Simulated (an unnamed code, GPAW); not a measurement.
## ethane-1,2-diamine between two Pd chains: current against bias, fitted and tested on a withheld row

System: ethane-1,2-diamine between two Pd chains, 16 Pd, 2 N, 8 H and 2 C in the cell. Cell as run: a = 9.069, b = 9.000, c = 44.886 Å, angles 90.0, 90.0, 90.0°, 28 atoms.

Method: unnamed-code plane waves; relaxation of the junction with the lead ends held; PAW set soft_1; GPAW LCAO, PAW setups; Landauer transmission from Green's functions with principal layers (ASE), zero bias (GPAW 26.7.0). Settings shared by all rows: DZP basis, PBE, grid spacing 0.18 Å, smearing width 0.1 eV, energies (-2, 2, 0.025) eV, broadening 0.0001 eV, 1×1×2 SCF mesh, 9 k-points along the leads, period 12.5 Å, temperature 300 K. The run had no spin polarisation, so a magnetic state, which chains and small molecules with open shells often have, wasn't tested. Semilocal functionals put molecular levels too near the Fermi level, so such conductances usually come out too high, and chain electrodes have a sharper density of states than real ones. The currents use the zero-bias T(E) throughout, which holds only while the bias is small against the distance to the nearest feature.

Current through one cell, from the zero-bias transmission. not self-consistent under bias; the bias window is split evenly.

Computed values, one withheld:

| bias (V) | current (μA) |
| --- | --- |
| 0.1 | 0.399 |
| 0.2 | 0.802 |
| 0.5 | 2.061 |
| 1 | 4.493 |
| 1.5 | ? |
| 2 | 6.914 |

Fit the rows given and predict the current at bias = 1.5 V.

**Law.** With a transmission fixed at zero bias and a window split evenly, the current is odd in the bias: the first term is the conductance and the next ones follow the change of the transmission across the window. In symbols, I = c1 V + c3 V³ + c5 V⁵, with current in μA.

**Fit.** Least squares on 5 rows gives c1 = 3.95314, c3 = 0.76046 and c5 = -0.22112.

```
bias (V)  computed     fit  computed − fit
     0.1     0.399  0.3961          0.0029
     0.2     0.802  0.7966          0.0054
     0.5     2.061  2.0647         -0.0037
       1     4.493  4.4925          0.0005
       2     6.914  6.9141         -0.0001
```

In this fit the linear term is a conductance of 0.051 G₀ (G₀ = 77.48 μS).

**Prediction.** At bias = 1.5 V the law predicts 6.8171 μA. The computed value is 6.152 μA, 0.6651 below the prediction (9.8 % of it). The row lies between fitted rows, so this is an interpolation. The miss is 210 times the rms residual of the fit, 0.0032.

So the prediction fails: the law follows the fitted rows but not this one.

The run (GPAW, transmission, PBE, LCAO, H4Pd8CN, 28 atoms, k-mesh 1×1×2, basis dzp, transverse mesh 1×1) took 12 min on 1 thread of Arm Neoverse V1, shared host.

[Logs are printed without paths, hosts, clocks, repeated set-up lines and the standing remarks that a program may print on its own settings, such as how far it seeks lower states.]

[Hosts, paths, dates, database ids (printed as entryN), source tags and the programs' standing remarks are cut or masked in the printed files.]
